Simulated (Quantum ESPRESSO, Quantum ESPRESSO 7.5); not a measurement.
# AlP, zinc blende or diamond type, strained in the (001) plane, stepped through biaxial strain in the plane

What law, if any, do the results for AlP, zinc blende or diamond type, strained in the (001) plane follow against biaxial strain in the plane?

Program: Quantum ESPRESSO 7.5. Level of theory: plane-wave DFT, PBE, GBRV ultrasoft pseudopotentials. Results are calculated unless marked as measured.

The structure was built from a prototype and need not be the compound's stable phase.

## (1) Starting point

The structure is cubic, space group F-43m (No. 216). Conventional cell: a = 5.510 Å, b = 5.510 Å, c = 5.510 Å, α = 90.00°, β = 90.00°, γ = 90.00°. Al has 4 P at 2.39 Å nearest. P has 4 Al at 2.39 Å nearest. Farther neighbours are not listed.

Set-up: The cubic cell is relaxed first; each member is held at its strain in the plane while the axis along [001] relaxes. pwcond (ikind = 0) gives the complex bands along [001] at three points across. Fixed occupations.

Members -2, -1, 0, 1 and 2 took the same steps and show in the table alone.

## (2) Variable-cell relaxation of the reference

The bulk crystal is relaxed in cell and atoms; the members are built on its lattice constants.

The input, ref.vc.in:

```
&control
  prefix = 'ref.vc'
  outdir = './out'
  pseudo_dir = './pseudo'
  nstep = 40
  forc_conv_thr = 0.001
  calculation = 'vc-relax'
/
&system
  ibrav = 0
  nat = 4
  ntyp = 2
  ecutwfc = 50
  ecutrho = 250
  occupations = 'fixed'
/
&electrons
  conv_thr = 1e-10
  mixing_beta = 0.6
  electron_maxstep = 120
/
&ions
/
&cell
  press_conv_thr = 0.2
/
ATOMIC_SPECIES
  Al  26.9815  al_pbe_v1.uspp.F.UPF
  P   30.9738  p_pbe_v1.5.uspp.F.UPF
CELL_PARAMETERS angstrom
  3.89615836433788 0.00000000000000 0.00000000000000
  0.00000000000000 3.89615836433788 0.00000000000000
  0.00000000000000 0.00000000000000 5.51000000000000
ATOMIC_POSITIONS crystal
  Al  0.000000000000 0.000000000000 0.000000000000
  P   0.500000000000 0.000000000000 0.250000000000
  Al  0.500000000000 0.500000000000 0.500000000000
  P   0.000000000000 0.500000000000 0.750000000000
K_POINTS automatic
  6 6 6 0 0 0
```

Started as:

```
> OMP_NUM_THREADS=1 mpirun -n 4 pw.x -nk 4 -in ref.vc.in > ref.vc.out
```

What it wrote:

```text
Program PWSCF v.7.5 starts
[citation notice left out]

     Parallel version (MPI & OpenMP), running on       4 processor cores
     Number of MPI processes:                 4
     Threads/MPI process:                     1

     MPI processes distributed on     1 nodes
[...]
Current dimensions of program PWSCF are:
     Max number of different atomic species (ntypx) = 10
     Max number of k-points (npk) =  40000
     Max angular momentum in pseudopotentials (lmaxx) =  4
     Found identity + ( -0.5000 -0.5000 -0.5000) symmetry
     This is a supercell, fractional translations are disabled
     Message from routine setup:
     using ibrav=0 with symmetry is DISCOURAGED, use correct ibrav instead

     K-points division:     npool     =       4
     Subspace diagonalization in iterative solution of the eigenvalue problem:
     a serial algorithm will be used

     G-vector sticks info
     --------------------
     sticks:   dense  smooth     PW     G-vecs:    dense   smooth      PW
     Sum        1085     869    261                37729    27083    4429

     Using Slab Decomposition

     bravais-lattice index     =            0
     lattice parameter (alat)  =       7.3627  a.u.
     unit-cell volume          =     564.4447 (a.u.)^3
     number of atoms/cell      =            4
     number of atomic types    =            2
     number of electrons       =        16.00
     number of Kohn-Sham states=            8
     kinetic-energy cutoff     =      50.0000  Ry
     charge density cutoff     =     250.0000  Ry
     scf convergence threshold =      1.0E-10
     mixing beta               =       0.6000
     number of iterations used =            8  plain     mixing
     energy convergence thresh.=      1.0E-04
     force convergence thresh. =      1.0E-03
     press convergence thresh. =      2.0E-01
     Exchange-correlation=  SLA  PW   PBX  PBC
                           (   1   4   3   4   0   0   0)
     nstep                     =           40

     celldm(1)=   7.362672  celldm(2)=   0.000000  celldm(3)=   0.000000
     celldm(4)=   0.000000  celldm(5)=   0.000000  celldm(6)=   0.000000

     crystal axes: (cart. coord. in units of alat)
               a(1) = (   1.000000   0.000000   0.000000 )
               a(2) = (   0.000000   1.000000   0.000000 )
               a(3) = (   0.000000   0.000000   1.414214 )

     reciprocal axes: (cart. coord. in units 2 pi/alat)
               b(1) = (  1.000000  0.000000  0.000000 )
               b(2) = (  0.000000  1.000000  0.000000 )
               b(3) = (  0.000000  0.000000  0.707107 )

     PseudoPot. # 1 for Al read from file:
     ./pseudo/al_pbe_v1.uspp.F.UPF
     Pseudo is Ultrasoft + core correction, Zval =  3.0
     Generated by new atomic code, or converted to UPF format
     Using radial grid of  893 points,  3 beta functions with:
                l(1) =   0
                l(2) =   1
                l(3) =   2
     Q(r) pseudized with  8 coefficients,  rinner =    0.900   0.900   0.900
                                                       0.900   0.900

     PseudoPot. # 2 for P  read from file:
     ./pseudo/p_pbe_v1.5.uspp.F.UPF
     Pseudo is Ultrasoft + core correction, Zval =  5.0
     Generated by new atomic code, or converted to UPF format
     Using radial grid of  903 points,  6 beta functions with:
                l(1) =   0
                l(2) =   0
                l(3) =   1
                l(4) =   1
                l(5) =   2
                l(6) =   2
     Q(r) pseudized with  8 coefficients,  rinner =    1.300   1.300   1.300
                                                       1.300   1.300

     atomic species   valence    mass     pseudopotential
     Al                3.00    26.98150     Al( 1.00)
     P                 5.00    30.97380     P ( 1.00)

      8 Sym. Ops. (no inversion) found

   Cartesian axes

     site n.     atom                  positions (alat units)
         1        Al     tau(   1) = (   0.0000000   0.0000000   0.0000000  )
         2        P      tau(   2) = (   0.5000000   0.0000000   0.3535534  )
         3        Al     tau(   3) = (   0.5000000   0.5000000   0.7071068  )
         4        P      tau(   4) = (   0.0000000   0.5000000   1.0606602  )

     number of k points=    40
                       cart. coord. in units 2pi/alat
        k(    1) = (   0.0000000   0.0000000   0.0000000), wk =   0.0092593
        k(    2) = (   0.0000000   0.0000000   0.1178511), wk =   0.0185185
        k(    3) = (   0.0000000   0.0000000   0.2357023), wk =   0.0185185
        k(    4) = (   0.0000000   0.0000000  -0.3535534), wk =   0.0092593
        k(    5) = (   0.0000000   0.1666667   0.0000000), wk =   0.0370370
        k(    6) = (   0.0000000   0.1666667   0.1178511), wk =   0.0740741
        k(    7) = (   0.0000000   0.1666667   0.2357023), wk =   0.0740741
        k(    8) = (   0.0000000   0.1666667  -0.3535534), wk =   0.0370370
        k(    9) = (   0.0000000   0.3333333   0.0000000), wk =   0.0370370
        k(   10) = (   0.0000000   0.3333333   0.1178511), wk =   0.0740741
[...]
k(   40) = (  -0.5000000  -0.5000000  -0.3535534), wk =   0.0092593

     Dense  grid:    37729 G-vectors     FFT dimensions: (  40,  40,  54)

     Smooth grid:    27083 G-vectors     FFT dimensions: (  36,  36,  48)

     Estimated max dynamical RAM per process >      64.22 MB

     Estimated total dynamical RAM >     229.23 MB

     Initial potential from superposition of free atoms

     starting charge      15.9947, renormalised to      16.0000
     Starting wfcs are   16 randomized atomic wfcs

     total cpu time spent up to now is        1.7 secs

     per-process dynamical memory:    35.8 Mb

     Self-consistent Calculation

     iteration #  1     ecut=    50.00 Ry     beta= 0.60
     Davidson diagonalization with overlap
     ethr =  1.00E-02,  avg # of iterations =  2.0

     total cpu time spent up to now is        2.0 secs

     total energy              =     -44.59435067 Ry
     estimated scf accuracy    <       0.18504918 Ry

     iteration #  2     ecut=    50.00 Ry     beta= 0.60
[...]
total energy              =     -44.63409902 Ry
     estimated scf accuracy    <       0.01644540 Ry

     iteration #  3     ecut=    50.00 Ry     beta= 0.60
[...]
total energy              =     -44.63482349 Ry
     estimated scf accuracy    <       0.00235964 Ry

     iteration #  4     ecut=    50.00 Ry     beta= 0.60
[...]
3.893891174  -0.000000000   0.000000000
  -0.000000000   3.893891174   0.000000000
   0.000000000   0.000000000   5.504165653

ATOMIC_POSITIONS (crystal)
Al               0.0000000000        0.0000000000        0.0000000000
P                0.5000000000        0.0000000000        0.2500000023
Al               0.5000000000        0.5000000000        0.5000000000
P                0.0000000000        0.5000000000        0.7499999977

[...]
NEW-OLD atomic charge density approx. for the potential
     New effective cutoffs (rho, wfc):  250.32   50.09

     total cpu time spent up to now is       10.3 secs

     per-process dynamical memory:    75.7 Mb

     Self-consistent Calculation

     iteration #  1     ecut=    50.00 Ry     beta= 0.60
     Davidson diagonalization with overlap
     ethr =  1.00E-06,  avg # of iterations =  2.0

     Threshold (ethr) on eigenvalues was too large:
     Diagonalizing with lowered threshold

     Davidson diagonalization with overlap
     ethr =  1.42E-09,  avg # of iterations =  4.6

     total cpu time spent up to now is       11.0 secs

     total energy              =     -44.63534910 Ry
     estimated scf accuracy    <       0.00000011 Ry

[...]
iteration #  6     ecut=    50.00 Ry     beta= 0.60
[...]
End of self-consistent calculation

[...]
highest occupied level (ev):     4.7787

!    total energy              =     -44.63534911 Ry
     estimated scf accuracy    <          6.0E-14 Ry

     The total energy is the sum of the following terms:
     one-electron contribution =       6.61863427 Ry
     hartree contribution      =       3.77975137 Ry
     xc contribution           =     -20.44478818 Ry
     ewald contribution        =     -34.58894657 Ry

     convergence has been achieved in   6 iterations

     Forces acting on atoms (cartesian axes, Ry/au):

     atom    1 type  1   force =     0.00000000    0.00000000    0.00000000
     atom    2 type  2   force =     0.00000000    0.00000000   -0.00000002
     atom    3 type  1   force =     0.00000000    0.00000000    0.00000000
     atom    4 type  2   force =     0.00000000    0.00000000    0.00000002

     Total force =     0.000000     Total SCF correction =     0.000000
     SCF correction compared to forces is large: reduce conv_thr to get better values

     Computing stress (Cartesian axis) and pressure

          total   stress  (Ry/bohr**3)                   (kbar)     P=       -0.05
   0.00000109  -0.00000000   0.00000000            0.16       -0.00        0.00
  -0.00000000   0.00000109   0.00000000           -0.00        0.16        0.00
   0.00000000   0.00000000  -0.00000316            0.00        0.00       -0.46

     Energy error            =      3.4E-06 Ry
     Gradient error          =      1.6E-08 Ry/Bohr
     Cell gradient error     =      4.6E-01 kbar

     number of scf cycles    =   3
     number of bfgs steps    =   2

     enthalpy           old  =     -44.6353457472 Ry
     enthalpy           new  =     -44.6353491123 Ry

     CASE: enthalpy          _new < enthalpy          _old

     new trust radius        =       0.0007476714 bohr
     new conv_thr            =            1.0E-12 Ry

     new unit-cell volume =    563.09770 a.u.^3 (    83.44247 Ang^3 )
     density =      2.30667 g/cm^3

CELL_PARAMETERS (angstrom)
   3.893875283  -0.000000000   0.000000000
  -0.000000000   3.893875283   0.000000000
   0.000000000   0.000000000   5.503298602

ATOMIC_POSITIONS (crystal)
Al               0.0000000000        0.0000000000        0.0000000000
P                0.5000000000        0.0000000000        0.2500000004
Al               0.5000000000        0.5000000000        0.5000000000
P                0.0000000000        0.5000000000        0.7499999996

[...]
NEW-OLD atomic charge density approx. for the potential
     New effective cutoffs (rho, wfc):  250.40   50.10

     total cpu time spent up to now is       13.6 secs

     per-process dynamical memory:    75.7 Mb

[...]
!    total energy              =     -44.63534932 Ry
[...]
Total force =     0.000000     Total SCF correction =     0.000000
[...]
number of bfgs steps    =   3
[...]
new trust radius        =       0.0008225000 bohr
[...]
!    total energy              =     -44.63534955 Ry
[...]
Total force =     0.000000     Total SCF correction =     0.000000
[...]
number of bfgs steps    =   4
[...]
new trust radius        =       0.0012339167 bohr
[...]
!    total energy              =     -44.63534981 Ry
[...]
Total force =     0.000000     Total SCF correction =     0.000000
[...]
Self-consistent Calculation

     iteration #  1     ecut=    50.00 Ry     beta= 0.60
     Davidson diagonalization with overlap
     ethr =  1.00E-06,  avg # of iterations =  9.5

     total cpu time spent up to now is       23.1 secs

     total energy              =     -44.60152907 Ry
     estimated scf accuracy    <       0.18703063 Ry

[...]
iteration # 14     ecut=    50.00 Ry     beta= 0.60
[...]
End of self-consistent calculation

          k = 0.0000 0.0000 0.0000 (  3371 PWs)   bands (ev):

    -6.6081  -4.3411  -0.4587   2.7041   2.7041   4.7777   4.7777   4.7833

          k = 0.0000 0.0000 0.1180 (  3379 PWs)   bands (ev):

    -6.5077  -4.6033  -0.0883   2.7985   2.7985   4.1956   4.5502   4.5502

          k = 0.0000 0.0000 0.2361 (  3368 PWs)   bands (ev):

    -6.2130  -5.1665   0.7947   3.0750   3.0750   3.0775   4.0447   4.0447

          k = 0.0000 0.0000-0.3541 (  3400 PWs)   bands (ev):

    -5.7475  -5.7475   1.8987   1.8987   3.5094   3.5094   3.5094   3.5094

          k =-0.0000 0.1667 0.0000 (  3383 PWs)   bands (ev):

    -6.4096  -4.3340  -0.3201   1.8746   2.8696   3.5184   4.3111   4.7224

          k =-0.0000 0.1667 0.1180 (  3370 PWs)   bands (ev):

    -6.3131  -4.5556  -0.0806   2.0797   2.9186   2.9588   4.5365   4.5422

[...]
highest occupied level (ev):     4.7833

!    total energy              =     -44.63534960 Ry
     estimated scf accuracy    <          7.8E-13 Ry

     The total energy is the sum of the following terms:
     one-electron contribution =       6.62247210 Ry
     hartree contribution      =       3.77910118 Ry
     xc contribution           =     -20.44528275 Ry
     ewald contribution        =     -34.59164014 Ry

     convergence has been achieved in  14 iterations

     Forces acting on atoms (cartesian axes, Ry/au):

     atom    1 type  1   force =     0.00000000    0.00000000    0.00000000
     atom    2 type  2   force =     0.00000000    0.00000000   -0.00000011
     atom    3 type  1   force =     0.00000000    0.00000000    0.00000000
     atom    4 type  2   force =     0.00000000    0.00000000    0.00000011

     Total force =     0.000000     Total SCF correction =     0.000000
     SCF correction compared to forces is large: reduce conv_thr to get better values

     Computing stress (Cartesian axis) and pressure

          total   stress  (Ry/bohr**3)                   (kbar)     P=        0.14
   0.00000126  -0.00000000   0.00000000            0.19       -0.00        0.00
  -0.00000000   0.00000126   0.00000000           -0.00        0.19        0.00
   0.00000000   0.00000000   0.00000040            0.00        0.00        0.06

[...]
=------------------------------------------------------------------------------=
   JOB DONE.
=------------------------------------------------------------------------------=
```

Elapsed: 30 s, on 4 MPI ranks of Intel Xeon Platinum 8488C (Sapphire Rapids), shared host; peak memory 0.43 GiB.

Step by step:

```
step  energy less that of the first step (eV)  largest force (eV/Å)  volume (Å³)
   1                                   0.0000                0.0000        83.64
   2                                  -0.0001                0.0000        83.56
   3                                  -0.0001                0.0000        83.46
   4                                  -0.0001                0.0000        83.44
   5                                  -0.0001                0.0000        83.44
   6                                  -0.0001                0.0000        83.44
   7                                  -0.0001                0.0000        83.44
```

```
     cell as run  before  after  change
           a (Å)   3.896  3.895  -0.0 %
           b (Å)   3.896  3.895  -0.0 %
           c (Å)   5.510  5.501  -0.2 %
volume (Å³/atom)   20.91  20.86  -0.2 %
```

The relaxed structure:

```xyz
4
Lattice="3.8946 0.0000 0.0000 0.0000 3.8946 0.0000 0.0000 0.0000 5.5009" Properties=species:S:1:pos:R:3 pbc="T T T"
Al    0.0000    0.0000    0.0000
P     1.9473    0.0000    1.3752
Al    1.9473    1.9473    2.7505
P     0.0000    1.9473    4.1257
```

 The last row is no step: it is a fresh SCF in the final cell with a new plane-wave basis, +0 meV from the row before.

Numbers from this step:

| Item | Value |
| --- | --- |
| free energy | -607.2949 eV |
| valence top, on the run's zero | 4.783 eV |

(Continued in part 2 of 6.)

[Logs are printed without paths, hosts, clocks, repeated set-up lines and the standing remarks that a program may print on its own settings, such as how far it seeks lower states.]

[Hosts, paths, dates, database ids (printed as entryN), source tags and the programs' standing remarks are cut or masked in the printed files.]

[Maps of the electrostatic potential energy from the unnamed code leave out the sawtooth potential of an applied field or a dipole correction, so their vacuum need not be flat; planar profiles and work functions include it.]
